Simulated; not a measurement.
# Calculated records

### Mg3AlN: relaxing a made-up structure

It takes space group Pm-3m (No. 221, cubic). Conventional cell: a = 4.330 Å, b = 4.330 Å, c = 4.330 Å, α = 90.00°, β = 90.00°, γ = 90.00°. Nearest to Al lie 12 Mg at 3.06 Å. Mg has 2 N at 2.16 Å nearest. N has 6 Mg at 2.16 Å nearest. Farther neighbours and most contacts between anions are not listed.

```
method               : DFT, PBE, plane-wave PAW, files of the set soft_1, scalar-relativistic, no spin, cell and ions relaxed at zero pressure; PAW set soft_1 (and 1 further level or step)
program              : unnamed code
settings of one run  : cutoff 420 eV, 6×6×6 k-mesh, Fermi-Dirac occupations, smearing width 0.05 eV, PAW set soft 1
cost                 : 2 runs, 5.4 s in all on 4 threads of Intel Xeon at 2.60GHz (Ice Lake), shared host (the runs of this entry)
notes                : Bands cross the Fermi level, so it is a metal or semimetal at this level.
space group, relaxed : Pm-3m
conventional cell    : a = 4.330, b = 4.330, c = 4.330 Å; α = 90.0°, β = 90.0°, γ = 90.0°
volume per atom      : 16.23 Å³ (guess 18.24)
```

Mg3AlN relaxes to Pm-3m with a = 4.330, b = 4.330 and c = 4.330 Å. The guessed volume was 12 % too large.

[Logs are printed without paths, hosts, clocks, repeated set-up lines and the standing remarks that a program may print on its own settings, such as how far it seeks lower states.]

[Hosts, paths, dates, database ids (printed as entryN), source tags and the programs' standing remarks are cut or masked in the printed files.]
